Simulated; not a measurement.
# What NbTe2 monolayer (2H) distorts into

Which phase does NbTe2 monolayer (2H) fall into along its unstable mode, and how much energy does it gain?

Main program and level: unnamed code; DFT PBEsol, scalar-relativistic, plane waves, PAW; PAW set soft_1.

Most raw output is cut from this account.

### Step 1. The structure

The cell holds 3 atoms: 1 Nb and 2 Te. Its edges and angles: a = 3.619 Å, b = 3.619 Å, c = 31.000 Å, α = 90.0°, β = 90.0°, γ = 120.0°. It derives from NbTe2. Vacuum lies along c.

### Step 2. Response at finite wavevector

The cell comes from relaxations at this level that are not shown. Stability and thermal properties need the whole zone. Linear response on a 4×4×1 q mesh gives force constants as far as a supercell of that size would.

File input.yaml:

```yaml
crystal:
  lattice:
    - [3.61901281, 0.0, 0.0]
    - [-1.809506405, 3.1341570301, 0.0]
    - [0.0, 0.0, 31.0]
  atoms:
    - { symbol: Nb, position: [0.3333333333, 0.6666666667, 0.3225806452] }
    - { symbol: Te, position: [0.6666666667, 0.3333333333, 0.382017359] }
    - { symbol: Te, position: [0.6666666667, 0.3333333333, 0.2631439313] }
  periodic: [true, true, false]
kpoints:
  mp_grid: { grid: [20, 20, 1] }
hamiltonian:
  xc: pbesol
  pseudopotentials: { kind: paw, paw: { folder: soft_1 }, xc_functional: pbe }
scf:
  occupations: { method: methfessel_paxton, width: 0.2 }
output:
  eigenvalues: true
phonons:
  method: dfpt
  qmesh: [4, 4, 1]
  temperatures: { t_max: 1000, t_step: 50 }
  qpath:
    path:
      - [0.0, 0.0, 0.0]
      - [0.5, 0.0, 0.0]
      - [0.33333333, 0.33333333, 0.0]
      - [0.0, 0.0, 0.0]
    npoints: 10
```

Started as:

```sh
$ dft run input.yaml --threads 8 --pin off --max-ram 16384MiB --backend cpu --events-out ev --progress --plain --runs-dir out
```

Run time: 12 min. Hardware: 8 threads of Arm Neoverse V2, shared host; peak memory 7.3 GiB.

This step gave:

- gap on the k-mesh: 0 eV
- sum-rule residual before enforcement: 1.22e-4 eV/Å²
- lowest frequency on the path: -86.94 cm⁻¹
- point group: -6m2
- highest frequency on the path or at a solved wavevector: 254.6 cm⁻¹
- area per atom: 3.781 Å²
- highest optical mode at the zone centre (no LO-TO term): 254.6 cm⁻¹
- lowest optical zone-centre mode: 92.67 cm⁻¹
- lowest mode on the q mesh (acoustic modes at Γ apart): -83.65 cm⁻¹

Frequencies (cm⁻¹) solved at each irreducible wavevector; negative means imaginary. Frequencies by wavevector, by row:

```tsv
q in reciprocal lattice units	star	mode 1	mode 2	mode 3	mode 4	mode 5	mode 6	mode 7	mode 8	mode 9
0 0 0	1	0	0	0	92.7	92.7	155.3	204.1	204.1	254.6
0 0.25 0	6	-83.7	31.2	39.7	106.8	122	129.8	149.7	178.9	231.9
0 -0.5 0	3	-18.8	69.6	78.7	112.5	132.5	137.6	147.9	188.4	208.1
0.25 0.25 0	6	-40	67.9	72.4	127.1	127.5	135.9	141.4	194.2	211.4
```

Interpolated from a 4×4×1 q mesh. Phonon branches along the path, in cm⁻¹:

```tsv
point	branch 1	branch 2	branch 3	branch 4	branch 5	branch 6	branch 7	branch 8	branch 9
Γ	0	0	0	93	93	155	204	204	255
halfway	-84	31	40	107	122	130	150	179	232
M	-19	70	79	112	132	138	148	188	208
halfway	25	75	78	126	130	135	144	194	211
K	45	83	90	129	135	137	141	177	229
halfway	-82	23	46	114	126	127	138	188	224
Γ	0	0	0	93	93	155	204	204	255
```

Symmetry leaves 4 wavevectors to solve. The lowest mode among them, the acoustic zeros apart, lies at q = (0, 0.25, 0) and is imaginary, 83.7i cm⁻¹, so the energy falls along it. Between them the interpolated path dips to 87i cm⁻¹.

### Step 3. The mode frozen in, largest atomic shift 0 Å

The mode followed lies at q = (0.25, 0.25, 0) with frequency 40.1i cm⁻¹, one of the unstable modes though not the softest. At small amplitude the distorted cell has space group no. 26 by a symmetry search on the positions. The undistorted cell that holds it gives the zero of energy on the same k mesh.

System of this step: NbTe2 monolayer (2H). The cell holds 12 atoms: 4 Nb and 8 Te. Cell: a = 6.268 Å, b = 7.238 Å, c = 31.000 Å, α = 90.0°, β = 90.0°, γ = 90.0°. It derives from NbTe2. Vacuum lies along c.

File input.yaml:

```yaml
crystal:
  lattice:
    - [5.428519215, -3.1341570301, 0.0]
    - [3.61901281, 6.2683140602, 0.0]
    - [0.0, 0.0, 31.0]
  atoms:
    - { symbol: Nb, position: [0.8333333333, 0.25, 0.3225806452] }
    - { symbol: Nb, position: [0.3333333333, 0.5, 0.3225806452] }
    - { symbol: Nb, position: [0.8333333333, 0.75, 0.3225806452] }
    - { symbol: Nb, position: [0.3333333333, 0.0, 0.3225806452] }
    - { symbol: Te, position: [0.1666666667, 0.25, 0.382017359] }
    - { symbol: Te, position: [0.6666666667, 0.5, 0.382017359] }
    - { symbol: Te, position: [0.1666666667, 0.75, 0.382017359] }
    - { symbol: Te, position: [0.6666666667, 0.0, 0.382017359] }
    - { symbol: Te, position: [0.1666666667, 0.25, 0.2631439313] }
    - { symbol: Te, position: [0.6666666667, 0.5, 0.2631439313] }
    - { symbol: Te, position: [0.1666666667, 0.75, 0.2631439313] }
    - { symbol: Te, position: [0.6666666667, 0.0, 0.2631439313] }
  periodic: [true, true, false]
kpoints:
  mp_grid: { grid: [6, 6, 1] }
hamiltonian:
  xc: pbesol
  pseudopotentials: { kind: paw, paw: { folder: soft_1 }, xc_functional: pbe }
scf:
  occupations: { method: methfessel_paxton, width: 0.2 }
output:
  forces: true
  stress: true
  eigenvalues: true
```

It took 32 s on 8 threads; peak memory 5.5 GiB; 3.8 min of CPU time.

This step gave:

```yaml
energy_from_the_undistorted_cell: 0 meV/atom
```

### Step 4. The mode frozen in, largest atomic shift 0.08 Å

The atoms are moved along the unstable eigenvector, the largest shift by 0.08 Å, with the cell fixed.

File input.yaml:

```yaml
crystal:
  lattice:
    - [5.428519215, -3.1341570301, 0.0]
    - [3.61901281, 6.2683140602, 0.0]
    - [0.0, 0.0, 31.0]
  atoms:
    - { symbol: Nb, position: [0.8415716686, 0.2584415868, 0.3225806452] }
    - { symbol: Nb, position: [0.325094998, 0.5084415868, 0.3225806452] }
    - { symbol: Nb, position: [0.825094998, 0.7415584132, 0.3225806452] }
    - { symbol: Nb, position: [0.3415716686, -0.0084415868, 0.3225806452] }
    - { symbol: Te, position: [0.1698731008, 0.2492645181, 0.3815723601] }
    - { symbol: Te, position: [0.6634602326, 0.4992645181, 0.382462358] }
    - { symbol: Te, position: [0.1634602326, 0.7507354819, 0.382462358] }
    - { symbol: Te, position: [0.6698731008, 0.0007354819, 0.3815723601] }
    - { symbol: Te, position: [0.1698731008, 0.2492645181, 0.2635889303] }
    - { symbol: Te, position: [0.6634602326, 0.4992645181, 0.2626989324] }
    - { symbol: Te, position: [0.1634602326, 0.7507354819, 0.2626989324] }
    - { symbol: Te, position: [0.6698731008, 0.0007354819, 0.2635889303] }
  periodic: [true, true, false]
kpoints:
  mp_grid: { grid: [6, 6, 1] }
hamiltonian:
  xc: pbesol
  pseudopotentials: { kind: paw, paw: { folder: soft_1 }, xc_functional: pbe }
scf:
  occupations: { method: methfessel_paxton, width: 0.2 }
output:
  forces: true
  stress: true
  eigenvalues: true
```

Elapsed: 35 s, on 8 threads; peak memory 5.5 GiB; 4.2 min of CPU time.

This step gave:

| Item | Value |
| --- | --- |
| energy from the undistorted cell | -0.58 meV/atom |

The energy, extrapolated to zero smearing, is -0.58 meV/atom against the undistorted cell.

### Step 5. Energy along the mode, all amplitudes (two of the runs are shown above)

An imaginary frequency means negative curvature, so the energy should fall and then rise again as anharmonic terms take over.

This step gave:

- depth at the lowest point sampled: 0.58 meV/atom
- largest atomic shift at that point: 0.08 Å

The energy from the parent by largest atomic shift:

```tsv
largest atomic shift (Å)	energy from the parent (meV/atom)
0.0000	0
0.0400	-0.305
0.0800	-0.58
0.1400	1.75
0.2200	16.7
```

Displacement at unit largest shift by atom:

```tsv
atom	x (Å)	y (Å)	z (Å)	size
Nb1	0.94	0.34	0.00	1.00
Nb2	-0.18	0.98	0.00	1.00
Nb3	-0.94	-0.34	0.00	1.00
Nb4	0.18	-0.98	0.00	1.00
Te5	0.18	-0.18	-0.17	0.31
Te6	-0.25	0.07	0.17	0.31
Te7	-0.18	0.18	0.17	0.31
Te8	0.25	-0.07	-0.17	0.31
Te9	0.18	-0.18	0.17	0.31
Te10	-0.25	0.07	-0.17	0.31
Te11	-0.18	0.18	-0.17	0.31
Te12	0.25	-0.07	0.17	0.31
```

The lowest of the steps tried is at 0.08 Å, 0.58 meV/atom below the parent; the bottom of the well need not coincide with a step.

### Step 6. Relaxation from the frozen mode

Starting from the lowest point found, all atoms and the cell are let go, so that strain and other modes of the same symmetry can join in.

input.yaml: that of step 4 with these lines changed.

```diff
@@ -30 +30,10 @@
   eigenvalues: true
+  write_density: true
+  write_potential: true
+  elf: true
+  volumetric_format: npy
+relax:
+  adjacent_minimum: "off"
+  f_tol: 0.002
+  max_steps: 120
+  cell: { stress_2d_tol: 0.005 }
```

Wall time 11 min (8 threads); peak memory 5.9 GiB.

The steps of the relaxation:

```tsv
step	energy less that of the first step (eV)	largest force component (eV/Å)	volume (Å³)
1	0.0000	0.1587	1406.48
2	-0.0026	0.1946	1387.45
3	-0.0145	0.1440	1389.99
4	-0.0206	0.1338	1387.29
5	0.2300	1.4583	1348.41
6	-0.0267	0.1137	1384.00
7	-0.0313	0.1057	1372.76
8	-0.0344	0.0456	1376.36
9	-0.0351	0.0128	1375.31
10	-0.0353	0.0252	1373.05
11	-0.0354	0.0063	1373.52
12	-0.0354	0.0032	1373.40
13	-0.0355	0.0032	1373.10
14	-0.0355	0.0008	1373.00
15*	-0.0340	0.0008	1373.00
```

Relaxation steps marked * repeat the geometry before them on a plane-wave basis chosen anew for their cell, so energy and pressure can jump there. Relaxation step 5 was tried and not accepted.

The run keeps the 4 symmetry operations that it works with, so distortions that break them were not tested.

```tsv
cell as run	before	after	change
a (Å)	6.268	6.158	-1.8 %
b (Å)	7.238	7.192	-0.6 %
```

The atoms that moved most (Å, along periodic axes as changes of fractional coordinates times the final cell, across vacuum about the mean position):

```tsv
atom	dx	dy	dz	length
Nb3	-0.074	-0.039	0.000	0.084
Nb2	-0.003	0.083	0.000	0.084
Te10	-0.016	0.000	-0.039	0.043
Te11	-0.008	0.014	-0.039	0.043
Te6	-0.016	0.000	0.039	0.043
Te7	-0.008	0.014	0.039	0.043
Nb1	0.021	-0.030	0.000	0.037
Nb4	0.037	-0.003	0.000	0.037
```

Final coordinates:

```
Nb Te
1.0
     5.33338   -3.07923    0.00000
     3.59590    6.22828    0.00000
     0.00000    0.00000   31.00000
Nb Te
4 8
Cartesian
  5.4388 -1.0119 10.0000
  3.5591 2.2491 10.0000
  6.9933 2.0389 10.0000
  1.8280 -1.1075 10.0000
  1.8223 1.0252 11.8552
  5.3177 1.0664 11.8958
  3.5635 4.1865 11.8958
  3.5889 -2.0733 11.8552
  1.8223 1.0252 8.1448
  5.3177 1.0664 8.1042
  3.5635 4.1865 8.1042
  3.5889 -2.0733 8.1448
```

Numbers from this step:

```yaml
area_per_atom: 3.691 Å²
```

Electrostatic potential energy in the ac plane at fractional y = 0.250, with atoms of Nb and Te within 0.2 Å of it. With pseudopotentials it is smooth inside the atoms' cores, unlike the true potential.

Ten even steps from '0' (-29 eV) to '9' (0 eV), each cell a mean:
```
99999999999999999
99999999999999999
99999999999999999
99999999999999999
99999999999999999
99999999999999999
99999999999999999
99999999999999999
99999999999999999
99999999999999999
99999999999999999
99999999999999999
99999999999999999
99888999999999999
41452179999999998
54444689999753224
56667899998620001
30561178999988887
86545799999999999
99999999999999999
99999999999999999
99999999999999999
99999999999999999
99999999999999999
```
Columns run along a (6.2 Å; values clipped at the 3rd and 97th percentile), rows up along c (31.0 Å). Atoms in or near the plane, at fractional coordinates: Nb at (0.85, 0.32), Te at (0.17, 0.38), Te at (0.17, 0.26).

ELF in the ac plane at fractional y = 0.250, with atoms of Nb and Te within 0.2 Å of it. It is the smooth field of the valence electrons, not physical close to the nuclei.

Values, 13 rows by 16 columns, each cell a mean:
```
0.00 0.00 0.00 0.00 0.00 0.00 0.00 0.00 0.00 0.00 0.00 0.00 0.00 0.00 0.00 0.00
0.00 0.00 0.00 0.00 0.00 0.00 0.00 0.00 0.00 0.00 0.00 0.00 0.00 0.00 0.00 0.00
0.00 0.00 0.00 0.00 0.00 0.00 0.00 0.00 0.00 0.00 0.00 0.00 0.00 0.00 0.00 0.00
0.00 0.00 0.00 0.00 0.00 0.00 0.00 0.00 0.00 0.00 0.00 0.00 0.00 0.00 0.00 0.00
0.00 0.00 0.00 0.00 0.00 0.00 0.00 0.00 0.00 0.00 0.00 0.00 0.00 0.00 0.00 0.00
0.00 0.00 0.00 0.00 0.00 0.00 0.00 0.00 0.00 0.00 0.00 0.00 0.00 0.00 0.00 0.00
0.02 0.06 0.09 0.09 0.06 0.02 0.00 0.00 0.00 0.00 0.00 0.00 0.00 0.00 0.00 0.00
0.54 0.58 0.54 0.54 0.58 0.55 0.31 0.08 0.03 0.05 0.07 0.07 0.07 0.06 0.10 0.32
0.39 0.33 0.29 0.29 0.36 0.42 0.35 0.20 0.16 0.16 0.16 0.30 0.48 0.39 0.46 0.56
0.56 0.42 0.27 0.27 0.42 0.56 0.44 0.16 0.09 0.12 0.15 0.17 0.20 0.21 0.27 0.49
0.28 0.43 0.49 0.49 0.43 0.29 0.10 0.02 0.01 0.01 0.01 0.01 0.01 0.01 0.01 0.08
0.00 0.00 0.00 0.00 0.00 0.00 0.00 0.00 0.00 0.00 0.00 0.00 0.00 0.00 0.00 0.00
0.00 0.00 0.00 0.00 0.00 0.00 0.00 0.00 0.00 0.00 0.00 0.00 0.00 0.00 0.00 0.00
```
Columns run along a (6.2 Å), rows up along c (31.0 Å). Atoms in or near the plane, at fractional coordinates: Nb at (0.85, 0.32), Te at (0.17, 0.38), Te at (0.17, 0.26).

Valence density in the ac plane at fractional y = 0.250, with atoms of Nb and Te within 0.2 Å of it. It is the smooth field of the valence electrons, not physical close to the nuclei.

Ten steps, logarithmic in the rise over the least value, from '0' (0 e/Å³) to '9' (10 e/Å³), each cell a mean:
```
00000000000000000
00000000000000000
00000000000000000
00000000000000000
00000000000000000
00000000000000000
00000000000000000
00000000000000000
00000000000000000
00000000000000000
00000000000000000
00000000000000000
00000000000000000
11221100000000000
36998421111111112
34665321111235664
33332211111257776
47998421111111222
23454210000000001
00000000000000000
00000000000000000
00000000000000000
00000000000000000
00000000000000000
```
Columns run along a (6.2 Å), rows up along c (31.0 Å). Atoms in or near the plane, at fractional coordinates: Nb at (0.85, 0.32), Te at (0.17, 0.38), Te at (0.17, 0.26).

The distorted start has space group Pmc2_1; the relaxation ends in Pmc2_1.

### Step 7. Outcome

- unstable mode of the parent: q = (0.25, 0.25, 0), 40i cm⁻¹
- depth at the lowest point sampled: 0.58 meV/atom
- largest atomic shift at that point: 0.08 Å
- space group reached (within 0.01 Å): Pmc2_1
- energy gained over the parent (first relaxation, on the mesh of the frozen mode): 4.33 meV/atom
- area per atom, phase reached: 3.69 Å²

In words: Along this mode the structure falls into Pmc2_1, 4.33 meV/atom below the parent. At the parent's cell the well is 0.58 meV/atom deep on the steps tried, with its lowest point at a shift of 0.08 Å. Relaxing atoms and cell changes the gain by +3.75 meV/atom against the lowest step (energies at zero smearing). Most of the total comes from this relaxation. The modes of the phase reached were not computed on this path. How so shallow a well moves with the k mesh was not tested. Of the 2 patterns followed to their end from this parent, this one reaches the lowest energy. Each path keeps the symmetry of its pattern, so a lower phase may lie along a pattern not tried. With no gap, or one that is small against the smearing, the frequencies hang on the k mesh and the smearing, most of all near Kohn anomalies. The phonon runs are without spin polarisation, although the cell has an odd electron count. In a sheet or slab the interpolated bending branch near Γ is rough, since the rotational sum rule isn't imposed. Spin-orbit coupling is left out, which can matter for the heavy elements here. The PAW files were made for PBE and serve the other functionals too. The starting cell was built on a prototype and not taken from a measurement.

[Logs are printed without paths, hosts, clocks, repeated set-up lines and the standing remarks that a program may print on its own settings, such as how far it seeks lower states.]

[Hosts, paths, dates, database ids (printed as entryN), source tags and the programs' standing remarks are cut or masked in the printed files.]
